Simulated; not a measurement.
**Simulated STM of H-SiC-H chair, 3 layers, AA**

Aim: Tersoff-Hamann images and vacuum spectra of H-SiC-H chair, 3 layers, AA.

Method: plane-wave DFT, LDA, built-in PAW, in the first sound run; inputs show where later runs differ.

### 1. The structure

The cell holds 12 atoms: 6 H, 3 C and 3 Si. Its edges and angles: a = 3.086 Å, b = 3.085 Å, c = 58.840 Å, α = 90.0°, β = 90.0°, γ = 120.0°. Vacuum lies along c.

Structure file:

```cif
data_structure
_symmetry_space_group_name_H-M 'P 1'
_symmetry_Int_Tables_number 1
_cell_length_a 3.0855
_cell_length_b 3.0855
_cell_length_c 58.8400
_cell_angle_alpha 90.000
_cell_angle_beta 90.000
_cell_angle_gamma 120.000
_cell_volume 485.13
loop_
_atom_site_label
_atom_site_type_symbol
_atom_site_fract_x
_atom_site_fract_y
_atom_site_fract_z
_atom_site_occupancy
H1 H 0.66667 0.33333 0.38154 1
C2 C 0.66667 0.33333 0.39973 1
Si3 Si 0.33333 0.66667 0.41032 1
H4 H 0.33333 0.66667 0.43446 1
H5 H 0.66667 0.33333 0.47354 1
C6 C 0.66667 0.33333 0.49173 1
Si7 Si 0.33333 0.66667 0.50232 1
H8 H 0.33333 0.66667 0.52646 1
H9 H 0.66667 0.33333 0.56554 1
C10 C 0.66667 0.33333 0.58373 1
Si11 Si 0.33333 0.66667 0.59432 1
H12 H 0.33333 0.66667 0.61846 1
```

### 2. Relaxing the slab

The starting cell is a guess, so the in-plane lattice and the atoms are relaxed first, with the slab cut off from its images along the normal.

The input, input.yaml:

```yaml
crystal:
  lattice:
    - [3.0855, 0.0, 0.0]
    - [-1.54275, 2.6721213834, 0.0]
    - [0.0, 0.0, 58.8399999985]
  atoms:
    - { symbol: H, position: [0.6666666667, 0.3333333333, 0.3815431679] }
    - { symbol: C, position: [0.6666666667, 0.3333333333, 0.3997280762] }
    - { symbol: Si, position: [0.3333333333, 0.6666666667, 0.4103217766] }
    - { symbol: H, position: [0.3333333333, 0.6666666667, 0.4344550193] }
    - { symbol: H, position: [0.6666666667, 0.3333333333, 0.4735440743] }
    - { symbol: C, position: [0.6666666667, 0.3333333333, 0.4917289826] }
    - { symbol: Si, position: [0.3333333333, 0.6666666667, 0.502322683] }
    - { symbol: H, position: [0.3333333333, 0.6666666667, 0.5264559257] }
    - { symbol: H, position: [0.6666666667, 0.3333333333, 0.5655449807] }
    - { symbol: C, position: [0.6666666667, 0.3333333333, 0.583729889] }
    - { symbol: Si, position: [0.3333333333, 0.6666666667, 0.5943235894] }
    - { symbol: H, position: [0.3333333333, 0.6666666667, 0.6184568321] }
  periodic: [true, true, false]
kpoints:
  mp_grid: { grid: [10, 10, 1] }
hamiltonian:
  xc: lda
scf:
  occupations: { method: fermi_dirac, width: 0.05 }
  convergence: { dr2_threshold: 1.0e-09 }
relax:
  f_tol: 0.015
  max_steps: 90
  cell: {}
output:
  write_potential: true
  write_density: true
  volumetric_format: npy
```

On the command line:

```sh
dft run input.yaml --threads 2 --pin off --max-ram 3072MiB --backend cpu --events-out ev --progress --plain --runs-dir out
```

Numbers of over 12 decimals in the logs are rounded to 6 here.

What it wrote:

```text
Warning: relax.cell: scf.convergence.dr2_threshold = 1e-9 eV is looser than the 2.09378919291e-10 eV advised for a relaxation that steers and ends on the stress (1e-10 eV for each atom of the cell: 12, times the square of relax.cell.stress_2d_tol = 0.05 N/m over 23.9 Å (the atoms' height at the walk's start and 5 Å past either face), 2.089e-2 GPa, over a crystal's default 0.05). What an SCF threshold leaves in a stress goes as its square root, and in the free energy as the threshold itself, and one threshold admits the most on a small cell: [figures from the program's tests cut] Set scf.convergence.dr2_threshold to 2.09378919291e-10 eV or tighter. [rest of the remark cut]
Engine: dft, aarch64-unknown-linux-gnu
Pseudopotentials: kind: paw
Pseudopotential: H, paw, valence charge 1, recommended cutoff 420 eV (normal), H.paw
Pseudopotential: C, paw, valence charge 4, recommended cutoff 420 eV (normal), C.paw
Pseudopotential: Si, paw, valence charge 4, recommended cutoff 420 eV (normal), Si.paw
Functional definition: SPW92
  exchange = slater_x
  correlation = pw_c
Crystal: 12 atoms, lattice volume = 485.126 Å³
Basis set: ecut = 420 eV, 9449 PW (Γ)
Bands: 27, of which v1, the nominal top of the filled ones, is band 15 counted from 1 (14 counted from 0)
Symmetry: 6 space group operations
Space group: P3m1 (ITA 156), of the structure as read, at distance tolerance 7.9e-5 Å
k-points: 14 of 100 (time reversal used)
Non-local potential: H, projectors of the file, l = 0: 2, l = 1: 1
Non-local potential: C, projectors of the file, l = 0: 2, l = 1: 2, l = 2: 1
Non-local potential: Si, projectors of the file, l = 0: 2, l = 1: 2, l = 2: 2
PAW form: soft (Blöchl's): semilocal exchange-correlation on the pseudo side does not see the compensation charge
PAW frozen core: C, regenerated for the run's functional, and the local potential with it (the file was generated under x = pbe(κ = 0.804, μ = 0.219515), c = pbe(β = 0.066725))
PAW frozen core: Si, regenerated for the run's functional, and the local potential with it (the file was generated under x = pbe(κ = 0.804, μ = 0.219515), c = pbe(β = 0.066725))
PAW one-centre angular grid: H, 110 points (default); XC on 64 Gauss nodes
PAW one-centre angular grid: C, 110 points (default); XC on 64 Gauss nodes
PAW one-centre angular grid: Si, 110 points (default); XC on 64 Gauss nodes
Initial density: superposition of atomic densities (neutral atoms: chi_scale 0, normalization atom), corrected by the library's trained network
Initial wavefunctions: pseudopotential atomic-orbital guess
Functional: x = slater, c = lda
SCF iter   1: F=—  HF=-2649.629371 eV  |F-HF|=—  |Δ(HF+E_count)|=         —  Δρ=4.65e-3  dr2=1.12e-1  ethr=1.77e-3  ⟨swp⟩=13.2  Hψ=3409  notcnv=0  defer=19
preconditioner: auto → Resta (q_TF=auto, 1.716 Å⁻¹)  ε∞=1.6  [insulator: Δε(μ)=2.854 eV  Ē_g=11.756 eV  σ=0.050 eV  W_gap=1.00  n_scr=32 (ndim 8)  ℏωp=9.2 eV  f_vac=0.715  D(μ)=0.00/eV (n_scr^D=0)  ε∞_Penn≈1.6  vacuum switching on, ρ_ref=1.0e-2 e/Å³]
SCF iter   2: F=—  HF=-2649.589997 eV  |F-HF|=—  |Δ(HF+E_count)|=   3.94e-2  Δρ=1.79e-3  dr2=1.90e-2  ethr=3.74e-4  ⟨swp⟩=4.1  Hψ=762  notcnv=0  defer=84
SCF iter   3: F=—  HF=-2649.583310 eV  |F-HF|=—  |Δ(HF+E_count)|=   6.69e-3  Δρ=4.41e-4  dr2=2.92e-3  ethr=6.34e-5  ⟨swp⟩=4.7  Hψ=912  notcnv=0  defer=82
SCF iter   4: F=—  HF=-2649.582784 eV  |F-HF|=—  |Δ(HF+E_count)|=   5.26e-4  Δρ=1.89e-4  dr2=4.35e-4  ethr=9.74e-6  ⟨swp⟩=3.1  Hψ=600  notcnv=0  defer=82
SCF iter   5: F=—  HF=-2649.582715 eV  |F-HF|=—  |Δ(HF+E_count)|=   6.91e-5  Δρ=5.17e-5  dr2=1.96e-5  ethr=1.45e-6  ⟨swp⟩=3.1  Hψ=571  notcnv=0  defer=82
SCF iter   6: F=—  HF=-2649.582718 eV  |F-HF|=—  |Δ(HF+E_count)|=   3.28e-6  Δρ=1.66e-5  dr2=1.86e-6  ethr=6.54e-8  ⟨swp⟩=2.6  Hψ=576  notcnv=0  defer=82
SCF iter   7: F=—  HF=-2649.582688 eV  |F-HF|=—  |Δ(HF+E_count)|=   3.00e-5  Δρ=5.27e-6  dr2=1.93e-7  ethr=6.21e-9  ⟨swp⟩=3.1  Hψ=643  notcnv=0  defer=82
SCF iter   8: F=—  HF=-2649.582688 eV  |F-HF|=—  |Δ(HF+E_count)|=   5.30e-8  Δρ=2.15e-6  dr2=2.80e-8  ethr=6.44e-10  ⟨swp⟩=3.0  Hψ=560  notcnv=0  defer=82
SCF iter   9: F=-2649.582688 eV  HF=-2649.582688 eV  |F-HF|=1.83e-10  |Δ(HF+E_count)|=   4.27e-9  Δρ=4.08e-7  dr2=8.05e-10  ethr=3.33e-12  ⟨swp⟩=10.6  Hψ=2984  notcnv=0
SCF 1 converged in 9 iterations: F = -2649.582688 eV  dr2 = 8.05e-10
  greatest PAW one-centre occupation: 0.642 electrons in one spin orbital (limit 2), on the C atom at site 5 (counted from 0), in its partial waves of l = 0
relax step   1: F+E_penalty+E_count = -2649.58268824 eV  Δ(F+E_penalty+E_count) = +0.000e0 eV  max|allowed force component| = 2.450e0 eV/Å  Δτ_max = 0.0000 Å  P = -3.070 N/m  Ω = 485.126 Å³  fix = [c, alpha, beta]  reactions: c +0.000 N/m  (9 SCF iters, accepted)
Crystal: 12 atoms, lattice volume = 488.882 Å³
Basis set: ecut = 420 eV, 9497 PW (Γ)
Initial density: handed on by an earlier stage of this run
Initial wavefunctions: those handed on with the density
iter 1 solved again at ethr=1.72e-3 eV; its pass at ethr=3.10e-3 eV (dr2=5.15e-1 eV) is discarded
SCF iter   1: F=—  HF=-2650.004605 eV  |F-HF|=—  |Δ(HF+E_count)|=         —  Δρ=1.07e-2  dr2=5.48e-1  ethr=1.72e-3  ⟨swp⟩=2.3  Hψ=2781  notcnv=0
preconditioner: auto → Resta (q_TF=auto, 1.713 Å⁻¹)  ε∞=1.7  [insulator: Δε(μ)=1.169 eV  Ē_g=11.346 eV  σ=0.050 eV  W_gap=1.00  n_scr=32 (ndim 8)  ℏωp=9.2 eV  f_vac=0.728  D(μ)=0.00/eV (n_scr^D=0)  ε∞_Penn≈1.7  vacuum switching on, ρ_ref=9.3e-3 e/Å³]
SCF iter   2: F=—  HF=-2649.892250 eV  |F-HF|=—  |Δ(HF+E_count)|=   1.12e-1  Δρ=3.86e-3  dr2=1.98e-1  ethr=1.72e-3  ⟨swp⟩=3.9  Hψ=1327  notcnv=0  defer=76
preconditioner: auto → LDOS  [metal: Δε(μ)=0.145 eV  Ē_g=10.877 eV  σ=0.050 eV  W_gap=0.47  n_scr=32 (ndim 8)  ℏωp=9.2 eV  f_vac=0.725  D(μ)=0.45/eV (n_scr^D=6)  β→1.0]
SCF iter   3: F=—  HF=-2649.870966 eV  |F-HF|=—  |Δ(HF+E_count)|=   2.13e-2  Δρ=1.56e-3  dr2=1.63e-2  ethr=6.61e-4  ⟨swp⟩=3.9  Hψ=783  notcnv=0  defer=58
SCF iter   4: F=—  HF=-2649.873015 eV  |F-HF|=—  |Δ(HF+E_count)|=   2.05e-3  Δρ=9.08e-4  dr2=1.88e-2  ethr=5.44e-5  ⟨swp⟩=3.3  Hψ=808  notcnv=0  defer=61
SCF iter   5: F=—  HF=-2649.869332 eV  |F-HF|=—  |Δ(HF+E_count)|=   3.68e-3  Δρ=2.62e-4  dr2=3.24e-3  ethr=5.44e-5  ⟨swp⟩=2.8  Hψ=664  notcnv=0  defer=58
SCF iter   6: F=—  HF=-2649.869005 eV  |F-HF|=—  |Δ(HF+E_count)|=   3.27e-4  Δρ=1.05e-4  dr2=1.48e-3  ethr=1.08e-5  ⟨swp⟩=2.4  Hψ=520  notcnv=0  defer=56
SCF iter   7: F=—  HF=-2649.868907 eV  |F-HF|=—  |Δ(HF+E_count)|=   9.89e-5  Δρ=6.61e-5  dr2=6.03e-4  ethr=4.92e-6  ⟨swp⟩=2.1  Hψ=430  notcnv=0  defer=56
[...]
relax step   7: F+E_penalty+E_count = -2649.96388097 eV  Δ(F+E_penalty+E_count) = -4.589e-3 eV  max|allowed force component| = 2.302e-2 eV/Å  Δτ_max = 0.1951 Å  P = +0.061 N/m  Ω = 483.410 Å³  energy of the carried Pulay correction = +8.579e-4 eV  fix = [c, alpha, beta]  reactions: c +0.000 N/m  (16 SCF iters, accepted)
relax step   8: F+E_penalty+E_count = -2649.95551565 eV  Δ(F+E_penalty+E_count) = +8.365e-3 eV  max|allowed force component| = 5.007e-1 eV/Å  Δτ_max = 0.0367 Å  P = +0.313 N/m  Ω = 483.637 Å³  energy of the carried Pulay correction = +7.441e-4 eV  fix = [c, alpha, beta]  (9 SCF iters, rejected (line search))
relax step   9: F+E_penalty+E_count = -2649.96411171 eV  Δ(F+E_penalty+E_count) = -2.307e-4 eV  max|allowed force component| = 2.581e-3 eV/Å  Δτ_max = 0.0173 Å  P = -0.001 N/m  Ω = 483.530 Å³  energy of the carried Pulay correction = +7.977e-4 eV  fix = [c, alpha, beta]  reactions: c -0.000 N/m  (8 SCF iters, accepted)
relax step  10: F+E_penalty+E_count = -2649.96426082 eV  Δ(F+E_penalty+E_count) = -1.491e-4 eV  max|allowed force component| = 2.172e-3 eV/Å  Δτ_max = 0.0229 Å  P = +0.000 N/m  Ω = 483.467 Å³  energy of the carried Pulay correction = +8.294e-4 eV  fix = [c, alpha, beta]  reactions: c +0.000 N/m  (9 SCF iters, accepted)
Initial wavefunctions: pseudopotential atomic-orbital guess (no wavefunctions were taken with the density)
iter 1 solved again at ethr=9.38e-7 eV; its pass at ethr=3.10e-3 eV (dr2=2.81e-4 eV) is discarded
SCF iter   1: F=—  HF=-2649.963437 eV  |F-HF|=—  |Δ(HF+E_count)|=         —  Δρ=9.29e-6  dr2=8.72e-8  ethr=9.38e-7  ⟨swp⟩=6.2  Hψ=5207  notcnv=0  defer=2
eigensolver tolerance schedule: the retry pair's looser diagonalisation over-reported the residual by 3225.12 of it (diagonalisation noise at 40.33 of the residual, at the tolerance the schedule requests for it); recorded, not acted on — ethr = c·dr2/N_el stays at c = 1.0e-1
preconditioner: auto → Resta (q_TF=auto, 1.717 Å⁻¹)  ε∞=1.7  [insulator: Δε(μ)=0.433 eV  Ē_g=11.197 eV  σ=0.050 eV  W_gap=0.97  n_scr=32 (ndim 8)  ℏωp=9.2 eV  f_vac=0.741  D(μ)=0.02/eV (n_scr^D=0)  ε∞_Penn≈1.7  vacuum switching on, ρ_ref=9.1e-3 e/Å³]
SCF iter   2: F=—  HF=-2649.963408 eV  |F-HF|=—  |Δ(HF+E_count)|=   2.89e-5  Δρ=4.91e-6  dr2=3.17e-8  ethr=2.91e-10  ⟨swp⟩=5.2  Hψ=1142  notcnv=0
SCF iter   3: F=—  HF=-2649.963408 eV  |F-HF|=—  |Δ(HF+E_count)|=   4.08e-9  Δρ=2.74e-6  dr2=4.82e-9  ethr=1.06e-10  ⟨swp⟩=2.8  Hψ=586  notcnv=0
SCF iter   4: F=—  HF=-2649.963408 eV  |F-HF|=—  |Δ(HF+E_count)|=   5.17e-9  Δρ=3.90e-7  dr2=1.21e-9  ethr=1.61e-11  ⟨swp⟩=2.9  Hψ=664  notcnv=0
SCF iter   5: F=-2649.963408 eV  HF=-2649.963408 eV  |F-HF|=6.41e-11  |Δ(HF+E_count)|=  1.34e-10  Δρ=1.39e-7  dr2=1.67e-10  ethr=3.33e-12  ⟨swp⟩=19.4  Hψ=3345  notcnv=0
SCF 11 converged in 5 iterations: F = -2649.963408 eV  dr2 = 1.67e-10
relax step  11: F+E_penalty+E_count = -2649.96340849 eV  Δ(F+E_penalty+E_count) = +8.523e-4 eV  max|allowed force component| = 2.236e-3 eV/Å  Δτ_max = 0.0000 Å  P = -0.034 N/m  Ω = 483.467 Å³  fix = [c, alpha, beta]  reactions: c -0.000 N/m  stress off target by 3.40e-2 N/m on what of the cell is left free  SCF on the basis re-selected at this cell (its energy is not comparable with the rows above)  (5 SCF iters)
basis re-selected at this cell: Δ(F+E_penalty+E_count) = +8.523e-4 eV, ΔP = -0.034 N/m vs the last step (what re-selecting the basis moved, of the pressure what is left beyond the Pulay correction that the steps carried, after the strain that the cell walked since its last selection, with what the two solves' SCF thresholds leave and, on support functions, any second-order correction that the steps lacked; it is no m [...]
WARN: The output density's exchange-correlation potential varies sharply where the density is thin. Do not read a vacuum level from v_tot or v_xc, or from such a field of the output density. On a cell that repeats whose density bears no net charge and no dipole along the vacuum's axis use v_es (v_loc + v_h of the components); under efield.dipole_correction with no amplitude use v_es + v_field, which holds any externa [...]
SCF converged after 5 iterations
Free energy (F): -2649.963408 eV
Harris-Foulkes:  -2649.963408 eV  (|F-HF|=6.41e-11)
Internal energy: -2649.963157 eV  (E = F + TS)
E sigma→0 (E₀):  -2649.963283 eV
Entropy (-TS):   -0.000252 eV (-0.021 meV/atom)
Fermi energy:    -3.630881 eV
--- Per-component energies (eV) ---
  E_band       = -322.931163
  E_kinetic    = 483.971979
  E_local      = -101336.459041  (includes V_loc(G=0)·N_el)
  E_nonlocal   = 173.520727
  E_hartree    = 50392.238725
  E_xc         = -363.604180
  E_vxc        = -392.623884  (∫ρ·V_xc dr)
  E_paw        = -1737.495175  (= ΣΔE_a)
  E_vpaw       = -35.812216  (= ΣTr[D̂ρ^β])
  E_aug_tail   = -0.007373  (compensation charges beyond the density's cutoff)
  E_ewald      = 49737.429692
  E_core_change = 0.441490  (= ΣΔE_core)
  E_smearing   = -0.000252  (= −TS)
  E_closure    = 0.000000  (closes the sum)
  Σ components = -2649.963408   (vs F -2649.963408, Δ=0.00e0)
--- Forces (eV/Å), atoms counted from 1 ---
  atom   1  H      0.00000000    -0.00000000     0.00025957
  atom   2  C      0.00000000     0.00000000     0.00162833
  atom   3  Si     0.00000000    -0.00000000    -0.00233594
  atom   4  H      0.00000000     0.00000000     0.00125587
  atom   5  H      0.00000000    -0.00000000    -0.00101067
  atom   6  C      0.00000000     0.00000000     0.00182192
  atom   7  Si     0.00000000    -0.00000000    -0.00239074
  atom   8  H      0.00000000     0.00000000    -0.00118830
  atom   9  H      0.00000000    -0.00000000     0.00076190
  atom  10  C      0.00000000     0.00000000     0.00207567
  atom  11  Si     0.00000000    -0.00000000    -0.00231632
  atom  12  H      0.00000000     0.00000000    -0.00042347
  max |Σ_I F_I| component: 1.86e-3 eV/Å
--- 2D stress c σ (N/m, compression-positive) ---
       -0.033955      -0.000000       0.000000
        0.000000      -0.033955      -0.000000
        0.000000      -0.000000      -0.000000
  P = ½ c Tr σ = -0.0340 N/m
--- Band table (eV; the first three rows and the last of 14) ---
  k-point 0: bands = [... 11 lower, -5.5493, -5.5493, -3.8590, -3.8590, -3.4264, -2.5241, -2.0546, -1.3262, ... 8 higher]
  k-point 1: bands = [... 11 lower, -5.8984, -5.7597, -4.6330, -4.0694, -3.2517, -2.3154, -1.8490, -1.1247, ... 8 higher]
  k-point 2: bands = [... 11 lower, -6.2809, -6.2385, -5.7725, -4.5481, -2.7753, -1.6979, -1.3741, -1.1849, ... 8 higher]
  k-point 13: bands = [... 11 lower, -8.3605, -7.8812, -7.5222, -5.8248, -2.2302, -0.6867, -0.5720, 0.0585, ... 8 higher]
  the weakly bound empty levels are not read free of the cell's end (no_gap_told)
--- Relaxed structure (10 steps of the walk, 9 accepted, 1 SCFs on fresh bases) ---
  F+E_penalty+E_count = -2649.96340849 eV   max|allowed force component| = 2.236e-3 eV/Å   (the final SCF, on the basis selected at the relaxed cell)
  cell:  # Å, volume = 483.4667 Å³
    - [3.080219, 0, 0]
    - [-1.540110, 2.667548, 0]
    - [0, 0, 58.8399999985]
  atoms:
    - { symbol: H, position: [0.666667, 0.333333, 0.392835] }
    - { symbol: C, position: [0.666667, 0.333333, 0.411695] }
    - { symbol: Si, position: [0.333333, 0.666667, 0.421404] }
    - { symbol: H, position: [0.333333, 0.666667, 0.446944] }
    - { symbol: H, position: [0.666667, 0.333333, 0.473169] }
    - { symbol: C, position: [0.666667, 0.333333, 0.492054] }
    - { symbol: Si, position: [0.333333, 0.666667, 0.501749] }
    - { symbol: H, position: [0.333333, 0.666667, 0.527294] }
    - { symbol: H, position: [0.666667, 0.333333, 0.553373] }
    - { symbol: C, position: [0.666667, 0.333333, 0.572255] }
    - { symbol: Si, position: [0.333333, 0.666667, 0.581944] }
    - { symbol: H, position: [0.333333, 0.666667, 0.607439] }
```

The job ended after 3.7 min (2 threads of Arm Neoverse N1, shared host; peak memory 0.6 GiB).

Step by step:

| step | energy less that of the first step (eV) | largest force component (eV/Å) | volume (Å³) |
| --- | --- | --- | --- |
| 1 | 0.0000 | 2.4503 | 485.13 |
| 2 | -0.2861 | 0.6470 | 488.88 |
| 3 | -0.3541 | 0.1167 | 483.73 |
| 4 | -0.3704 | 0.1550 | 482.68 |
| 5 | -0.3757 | 0.0155 | 483.16 |
| 6 | -0.3766 | 0.0125 | 483.16 |
| 7 | -0.3812 | 0.0230 | 483.41 |
| 8 | -0.3728 | 0.5007 | 483.64 |
| 9 | -0.3814 | 0.0026 | 483.53 |
| 10 | -0.3816 | 0.0022 | 483.47 |
| 11* | -0.3807 | 0.0022 | 483.47 |

Relaxation steps marked * repeat the geometry before them on a plane-wave basis chosen anew for their cell, so energy and pressure can jump there. Relaxation step 8 was tried and not accepted.

The run keeps the 6 symmetry operations that it works with, so distortions that break them were not tested.

```csv
cell as run,before,after,change
a (Å),3.086,3.080,-0.2 %
b (Å),3.085,3.080,-0.2 %
```

The atoms that moved most (Å, along periodic axes as changes of fractional coordinates times the final cell, across vacuum about the mean position):

```
atom     dx     dy      dz  length
  H4  0.000  0.000   0.735   0.735
Si11  0.000  0.000  -0.728   0.728
  H9  0.000  0.000  -0.716   0.716
  C2  0.000  0.000   0.704   0.704
 C10  0.000  0.000  -0.675   0.675
  H1  0.000  0.000   0.664   0.664
 Si3  0.000  0.000   0.652   0.652
 H12  0.000  0.000  -0.648   0.648
```

Numbers from this step:

```yaml
energy_at_zero_smearing: -2649.9633 eV
```

The lattice constant a goes from 3.086 to 3.080 Å.

(Continued in part 2 of 3.)

[Logs are printed without paths, hosts, clocks, repeated set-up lines and the standing remarks that a program may print on its own settings, such as how far it seeks lower states.]

[Hosts, paths, dates, database ids (printed as entryN), source tags and the programs' standing remarks are cut or masked in the printed files.]
